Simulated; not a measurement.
**Is ReS (hypothetical, F-43m) stable when the ions move?**

How do the phonons of ReS (hypothetical) change with temperature at fixed cell? The crystal structure is hypothetical: it was made by swapping elements on a known structure type.

Main program and level: unnamed code; DFT PBEsol, scalar-relativistic, plane waves, PAW.

**1. The structure**

Symmetry: F-43m, No. 216, cubic system. The conventional cell has a = 5.875 Å, b = 5.875 Å, c = 5.875 Å, α = 90.00°, β = 90.00°, γ = 90.00°. Nearest to Re lie 4 S at 2.54 Å. Nearest to S lie 4 Re at 2.54 Å. Farther neighbours and most contacts between anions are not listed.

Coordinates:

```cif
data_structure
_symmetry_space_group_name_H-M 'P 1'
_symmetry_Int_Tables_number 1
_cell_length_a 4.1544
_cell_length_b 4.1544
_cell_length_c 4.1544
_cell_angle_alpha 60.000
_cell_angle_beta 60.000
_cell_angle_gamma 60.000
_cell_volume 50.70
loop_
_atom_site_label
_atom_site_type_symbol
_atom_site_fract_x
_atom_site_fract_y
_atom_site_fract_z
_atom_site_occupancy
Re1 Re 0.00000 0.00000 0.00000 1
S2 S 0.25000 0.25000 0.25000 1
```

**2. Probe on a coarse mesh**

A cheap single point shows whether the cell is a metal or an insulator and how far it is from rest; that sets the k-mesh and the occupations of what follows.

input.yaml reads:

```yaml
crystal:
  lattice:
    - [0.0, 2.93757, 2.93757]
    - [2.93757, 0.0, 2.93757]
    - [2.93757, 2.93757, 0.0]
  atoms:
    - { symbol: Re, position: [0.0, 0.0, 0.0] }
    - { symbol: S, position: [0.25, 0.25, 0.25] }
kpoints:
  mp_grid: { grid: [6, 6, 6] }
hamiltonian:
  xc: pbesol
scf:
  occupations: { method: gaussian, width: 0.1 }
output:
  forces: true
  stress: true
  eigenvalues: true
```

Command:

```bash
$ dft run input.yaml --threads 8 --pin off --max-ram 16384MiB --backend cpu --events-out ev --progress --plain --runs-dir out
```

Numbers of over 12 decimals in the logs are rounded to 6 here.

Log:

```text
Engine: dft, aarch64-unknown-linux-gnu
Pseudopotentials: kind: paw
Pseudopotential: Re, paw, valence charge 15, recommended cutoff 420 eV (normal), Re.paw
Pseudopotential: S, paw, valence charge 6, recommended cutoff 420 eV (normal), S.paw
Functional definition: PBEsol
  exchange = pbesol_x
  correlation = pbesol_c
Crystal: 2 atoms, lattice volume = 50.698 Å³
Basis set: ecut = 420 eV, 965 PW (Γ), exchange–correlation on 60×60×60 points (8 copies of the dense FFT grid, shifted against one another)
Bands: 15, of which v1, the nominal top of the filled ones, is band 11 counted from 1 (10 counted from 0)
Symmetry: 24 space group operations
Space group: F-43m (ITA 216), of the structure as read, at distance tolerance 3.7e-5 Å
k-points: 16 of 216 (time reversal used)
Non-local potential: Re, projectors of the file, l = 0: 3, l = 1: 2, l = 2: 2, l = 3: 1
Non-local potential: S, projectors of the file, l = 0: 2, l = 1: 2, l = 2: 2
PAW form: soft (Blöchl's): semilocal exchange-correlation on the pseudo side does not see the compensation charge
PAW frozen core: Re, regenerated for the run's functional, and the local potential with it (the file was generated under x = pbe(κ = 0.804, μ = 0.219515), c = pbe(β = 0.066725))
PAW frozen core: S, regenerated for the run's functional, and the local potential with it (the file was generated under x = pbe(κ = 0.804, μ = 0.219515), c = pbe(β = 0.066725))
PAW one-centre angular grid: Re, 590 points (default); XC on 64 Gauss nodes
PAW one-centre angular grid: S, 110 points (default); XC on 64 Gauss nodes
Initial density: superposition of atomic densities (neutral atoms: chi_scale 0, normalization atom), corrected by the library's trained network
Initial wavefunctions: pseudopotential atomic-orbital guess
Functional: x = pbesol(κ = 0.804, μ = 0.123457), c = pbesol(β = 0.046)
SCF iter   1: F=—  HF=-11619.455462 eV  |F-HF|=—  |Δ(HF+E_count)|=         —  Δρ=7.10e-3  dr2=4.18e-2  ethr=1.77e-3  ⟨swp⟩=5.1  Hψ=1245  notcnv=0
preconditioner: auto → LDOS  [metal: Δε(μ)=0.051 eV  Ē_g=7.311 eV  σ=0.100 eV  W_gap=0.27  n_scr=14 (ndim 8)  ℏωp=18.8 eV  f_vac=0.019  D(μ)=3.36/eV (n_scr^D=26)  β→1.0]
SCF iter   2: F=—  HF=-11619.448364 eV  |F-HF|=—  |Δ(HF+E_count)|=   7.10e-3  Δρ=3.33e-3  dr2=5.75e-3  ethr=1.99e-4  ⟨swp⟩=2.0  Hψ=504  notcnv=0  defer=5
SCF iter   3: F=—  HF=-11619.446929 eV  |F-HF|=—  |Δ(HF+E_count)|=   1.43e-3  Δρ=5.48e-4  dr2=2.95e-4  ethr=2.74e-5  ⟨swp⟩=2.0  Hψ=302  notcnv=0  defer=5
SCF iter   4: F=—  HF=-11619.446883 eV  |F-HF|=—  |Δ(HF+E_count)|=   4.59e-5  Δρ=9.63e-5  dr2=6.99e-6  ethr=1.40e-6  ⟨swp⟩=2.0  Hψ=285  notcnv=0  defer=5
SCF iter   5: F=—  HF=-11619.446882 eV  |F-HF|=—  |Δ(HF+E_count)|=   1.43e-6  Δρ=1.16e-5  dr2=7.77e-8  ethr=3.33e-8  ⟨swp⟩=2.1  Hψ=300  notcnv=0  defer=5
SCF iter   6: F=-11619.446882 eV  HF=-11619.446882 eV  |F-HF|=1.05e-8  |Δ(HF+E_count)|=   4.80e-8  Δρ=4.61e-6  dr2=1.65e-8  ethr=3.70e-10  ⟨swp⟩=3.6  Hψ=973  notcnv=0
SCF 1 converged in 6 iterations: F = -11619.446882 eV  dr2 = 1.65e-8
  greatest PAW one-centre occupation: 0.999 electrons in one spin orbital (limit 2), on the Re atom at site 0 (counted from 0), in its partial waves of l = 0
SCF converged after 6 iterations
Free energy (F): -11619.446882 eV
Harris-Foulkes:  -11619.446882 eV  (|F-HF|=1.05e-8)
Internal energy: -11619.429540 eV  (E = F + TS)
E sigma→0 (E₀):  -11619.438211 eV
Entropy (-TS):   -0.017342 eV (-8.671 meV/atom)
Fermi energy:    8.210065 eV
--- Per-component energies (eV) ---
  E_band       = -295.075963
  E_kinetic    = 633.350455
  E_local      = -1697.081890  (includes V_loc(G=0)·N_el)
  E_nonlocal   = 83.757212
  E_hartree    = 607.742187
  E_xc         = -488.386036
  E_vxc        = -380.065048  (∫ρ·V_xc dr)
  E_paw        = -9115.751016  (= ΣΔE_a)
  E_vpaw       = -150.526421  (= ΣTr[D̂ρ^β])
  E_aug_tail   = -0.000080  (compensation charges beyond the density's cutoff)
  E_ewald      = -1643.355583
  E_core_change = 0.295211  (= ΣΔE_core)
  E_smearing   = -0.017342  (= −TS)
  E_closure    = 0.000000  (closes the sum)
  Σ components = -11619.446882   (vs F -11619.446882, Δ=0.00e0)
--- Forces (eV/Å), atoms counted from 1 ---
  atom   1  Re    -0.00000000     0.00000000    -0.00000000
  atom   2  S     -0.00000000     0.00000000     0.00000000
  max |Σ_I F_I| component: 1.83e-16 eV/Å
--- Stress (GPa, compression-positive) ---
      -29.976171      -0.000000       0.000000
        0.000000     -29.976171      -0.000000
        0.000000      -0.000000     -29.976171
  P = ⅓ Tr σ = -29.9762 GPa (-299.762 kbar)
--- Band table (eV; the first three rows and the last of 16) ---
  k-point 0: bands = [... 7 lower, 3.5729, 7.6213, 7.6213, 8.3046, 11.2022, 11.2022, 11.2022, 14.8751]
  k-point 1: bands = [... 7 lower, 3.6543, 7.5718, 7.5718, 9.0438, 10.4417, 10.9826, 10.9826, 14.1202]
  k-point 2: bands = [... 7 lower, 3.8009, 7.6646, 7.6646, 8.6035, 10.2748, 10.2748, 10.5400, 14.0680]
  k-point 15: bands = [... 7 lower, 4.3056, 6.8885, 7.4138, 8.1433, 8.7803, 9.4925, 13.5223, 13.8946]
```

Run time: 0.95 s. Hardware: 8 threads of Arm Neoverse V1, shared host; peak memory 0.33 GiB.

Reading the cycles: dr2 is the Hartree energy of the density residual (eV), the measure of convergence; HF is the Harris–Foulkes estimate of the energy, which meets the free energy F at convergence.

This run has no spin polarisation although its electron count is odd.

This step gave:

```yaml
pressure: -29.98 GPa
volume_per_atom: 25.35 Å³
gap_on_the_k_mesh: 0 eV
```

The start is under -30 GPa at this level and looks like a metal on this mesh.

**3. A loose first relaxation**

The start is far from rest, so a relaxation with loose thresholds first brings it near the minimum.

Changes to input.yaml since step 2:

```diff
@@ -18 +18,6 @@
   eigenvalues: true
+relax:
+  adjacent_minimum: "off"
+  f_tol: 0.05
+  max_steps: 80
+  cell: { stress_tol: 0.5 }
```

Log:

```text
[...]
Crystal: 2 atoms, lattice volume = 50.698 Å³
Basis set: ecut = 420 eV, 965 PW (Γ), exchange–correlation on 60×60×60 points (8 copies of the dense FFT grid, shifted against one another)
Bands: 15, of which v1, the nominal top of the filled ones, is band 11 counted from 1 (10 counted from 0)
Symmetry: 24 space group operations
[...]
k-points: 16 of 216 (time reversal used)
[...]
SCF iter   1: F=—  HF=-11619.455462 eV  |F-HF|=—  |Δ(HF+E_count)|=         —  Δρ=7.10e-3  dr2=4.18e-2  ethr=1.77e-3  ⟨swp⟩=5.1  Hψ=1245  notcnv=0
[...]
SCF iter   6: F=-11619.446882 eV  HF=-11619.446882 eV  |F-HF|=1.06e-8  |Δ(HF+E_count)|=   4.80e-8  Δρ=4.62e-6  dr2=1.66e-8  ethr=3.70e-10  ⟨swp⟩=3.5  Hψ=972  notcnv=0
SCF 1 converged in 6 iterations: F = -11619.446882 eV  dr2 = 1.66e-8
[...]
relax step   1: F+E_penalty+E_count = -11619.44688184 eV  Δ(F+E_penalty+E_count) = +0.000e0 eV  max|allowed force component| = 6.245e-17 eV/Å  Δτ_max = 0.0000 Å  P = -29.976 GPa  Ω = 50.698 Å³  (6 SCF iters, dr2 threshold 1.00e-7 eV, accepted)
Crystal: 2 atoms, lattice volume = 43.639 Å³
Basis set: ecut = 420 eV, 869 PW (Γ), exchange–correlation on 60×60×60 points (8 copies of the dense FFT grid, shifted against one another)
[...]
iter 1 solved again at ethr=1.01e-4 eV; its pass at ethr=3.10e-3 eV (dr2=2.12e-2 eV) is discarded
[...]
SCF iter   7: F=-11620.711552 eV  HF=-11620.711552 eV  |F-HF|=2.90e-9  |Δ(HF+E_count)|=   1.65e-7  Δρ=6.19e-6  dr2=3.03e-8  ethr=9.52e-10  ⟨swp⟩=4.9  Hψ=976  notcnv=0
SCF 2 converged in 7 iterations: F = -11620.711552 eV  dr2 = 3.03e-8
relax step   2: F+E_penalty+E_count = -11620.71155236 eV  Δ(F+E_penalty+E_count) = -1.265e0 eV  max|allowed force component| = 3.123e-17 eV/Å  Δτ_max = 0.0000 Å  P = -26.088 GPa  Ω = 43.639 Å³  energy of the carried Pulay correction = +1.568e-3 eV  (7 SCF iters, dr2 threshold 2.00e-7 eV, accepted)
Crystal: 2 atoms, lattice volume = 37.268 Å³
Basis set: ecut = 420 eV, 725 PW (Γ), exchange–correlation on 60×60×60 points (8 copies of the dense FFT grid, shifted against one another)
[...]
SCF iter   6: F=-11621.515292 eV  HF=-11621.515292 eV  |F-HF|=8.00e-11  |Δ(HF+E_count)|=   2.09e-8  Δρ=1.18e-6  dr2=2.16e-10  ethr=2.49e-10  ⟨swp⟩=2.3  Hψ=807  notcnv=0
SCF 3 converged in 6 iterations: F = -11621.515292 eV  dr2 = 2.16e-10
relax step   3: F+E_penalty+E_count = -11621.51529197 eV  Δ(F+E_penalty+E_count) = -8.037e-1 eV  max|allowed force component| = 4.163e-17 eV/Å  Δτ_max = 0.0000 Å  P = -11.561 GPa  Ω = 37.268 Å³  energy of the carried Pulay correction = +3.200e-3 eV  (6 SCF iters, dr2 threshold 2.00e-7 eV, accepted)
[...]
relax step   4: F+E_penalty+E_count = -11621.57649577 eV  Δ(F+E_penalty+E_count) = -6.120e-2 eV  max|allowed force component| = 3.354e-17 eV/Å  Δτ_max = 0.0000 Å  P = +8.669 GPa  Ω = 33.402 Å³  energy of the carried Pulay correction = +4.311e-3 eV  (6 SCF iters, dr2 threshold 2.00e-7 eV, accepted)
[...]
relax step   5: F+E_penalty+E_count = -11621.61190167 eV  Δ(F+E_penalty+E_count) = -3.541e-2 eV  max|allowed force component| = 2.544e-17 eV/Å  Δτ_max = 0.0000 Å  P = -0.143 GPa  Ω = 34.802 Å³  energy of the carried Pulay correction = +3.897e-3 eV  (6 SCF iters, dr2 threshold 2.00e-7 eV, accepted)
Basis set: ecut = 420 eV, 701 PW (Γ), exchange–correlation on 50×50×50 points (8 copies of the dense FFT grid, shifted against one another)
[...]
SCF iter   6: F=-11621.609184 eV  HF=-11621.609184 eV  |F-HF|=0.00e0  |Δ(HF+E_count)|=    0.00e0  Δρ=5.79e-8  dr2=7.05e-13  ethr=1.00e-12  ⟨swp⟩=2.0  Hψ=693  notcnv=0
SCF 6 converged in 6 iterations: F = -11621.609184 eV  dr2 = 7.05e-13
relax step   6: F+E_penalty+E_count = -11621.60918397 eV  Δ(F+E_penalty+E_count) = +2.718e-3 eV  max|allowed force component| = 1.388e-17 eV/Å  Δτ_max = 0.0000 Å  P = -0.175 GPa  Ω = 34.802 Å³  stress off target by 1.75e-1 GPa  SCF on the basis re-selected at this cell (its energy is not comparable with the rows above)  (6 SCF iters)
basis re-selected at this cell: Δ(F+E_penalty+E_count) = +2.718e-3 eV, ΔP = -0.032 GPa vs the last step (what re-selecting the basis moved, of the pressure what is left beyond the Pulay correction that the steps carried, after the strain that the cell walked since its last selection, with what the two solves' SCF thresholds leave and, on support functions, any second-order correction that the steps lacked; it is no measure of the basis error at this ecutwfc). The dense FFT grid was sized anew with the basis: this SCF ran on 25×25×25 points, the steps before it on 30×30×30, so part of this shift can come from that change (see relax.cell in the input reference). [rest of the remark cut]
SCF converged after 6 iterations
Free energy (F): -11621.609184 eV
[...]
Internal energy: -11621.597012 eV  (E = F + TS)
E sigma→0 (E₀):  -11621.603098 eV
Entropy (-TS):   -0.012172 eV (-6.086 meV/atom)
Fermi energy:    14.009679 eV
[...]
--- Stress (GPa, compression-positive) ---
       -0.175214       0.000000       0.000000
        0.000000      -0.175214      -0.000000
        0.000000      -0.000000      -0.175214
  P = ⅓ Tr σ = -0.1752 GPa (-1.752 kbar)
--- Band table (eV; the first three rows and the last of 16) ---
  k-point 0: bands = [... 7 lower, 7.7026, 12.8527, 12.8527, 15.3302, 18.9771, 18.9771, 18.9771, 22.3731]
  k-point 1: bands = [... 7 lower, 7.8588, 12.7411, 12.7411, 16.2798, 17.8547, 18.8911, 18.8911, 21.0074]
  k-point 2: bands = [... 7 lower, 8.1228, 12.9356, 12.9356, 14.7874, 17.5791, 17.5791, 18.0017, 21.2277]
  k-point 15: bands = [... 7 lower, 9.3280, 11.3937, 12.6843, 14.0017, 15.1323, 16.4244, 21.9268, 22.3010]
--- Relaxed structure (5 steps of the walk, 5 accepted, 1 SCFs on fresh bases) ---
  F+E_penalty+E_count = -11621.60918397 eV   max|allowed force component| = 1.388e-17 eV/Å   (the final SCF, on the basis selected at the relaxed cell)
  cell:  # Å, volume = 34.8022 Å³
    - [0, 2.591347, 2.591347]
    - [2.591347, 0, 2.591347]
    - [2.591347, 2.591347, 0]
  atoms:
    - { symbol: Re, position: [0, 0, 0] }
    - { symbol: S, position: [0.250000, 0.250000, 0.250000] }
```

Wall time 2 s (8 threads); peak memory 0.37 GiB.

Step by step:

| step | energy less that of the first step (eV) | largest force component (eV/Å) | pressure (GPa) | volume (Å³) |
| --- | --- | --- | --- | --- |
| 1 | 0.0000 | 0.0000 | -29.98 | 50.70 |
| 2 | -1.2647 | 0.0000 | -26.09 | 43.64 |
| 3 | -2.0684 | 0.0000 | -11.56 | 37.27 |
| 4 | -2.1296 | 0.0000 | 8.67 | 33.40 |
| 5 | -2.1650 | 0.0000 | -0.14 | 34.80 |
| 6* | -2.1623 | 0.0000 | -0.18 | 34.80 |

Relaxation steps marked * repeat the geometry before them on a plane-wave basis chosen anew for their cell, so energy and pressure can jump there.

Forces are held to the 24 operations that the run works with; a distortion that breaks them can't arise in this run.

| conventional cell, symmetrised | before | after | change |
| --- | --- | --- | --- |
| a (Å) | 5.875 | 5.183 | -11.8 % |
| b (Å) | 5.875 | 5.183 | -11.8 % |
| c (Å) | 5.875 | 5.183 | -11.8 % |
| volume (Å³/atom) | 25.35 | 17.40 | -31.4 % |

The relaxed structure:

```
Re S
1.0
     0.00000    2.59135    2.59135
     2.59135    0.00000    2.59135
     2.59135    2.59135    0.00000
Re S
1 1
Direct
  0.00000 0.00000 0.00000
  0.25000 0.25000 0.25000
```

Numbers from this step:

```yaml
pressure: -0.1752 GPa
volume_per_atom: 17.40 Å³
```

The relaxation ends with a pressure of -0.18 GPa.

(Continued in part 2 of 4.)

[Logs are printed without paths, hosts, clocks, repeated set-up lines and the standing remarks that a program may print on its own settings, such as how far it seeks lower states.]

[Hosts, paths, dates, database ids (printed as entryN), source tags and the programs' standing remarks are cut or masked in the printed files.]

[A step with changed settings may run another functional than the one named; its input shows which.]
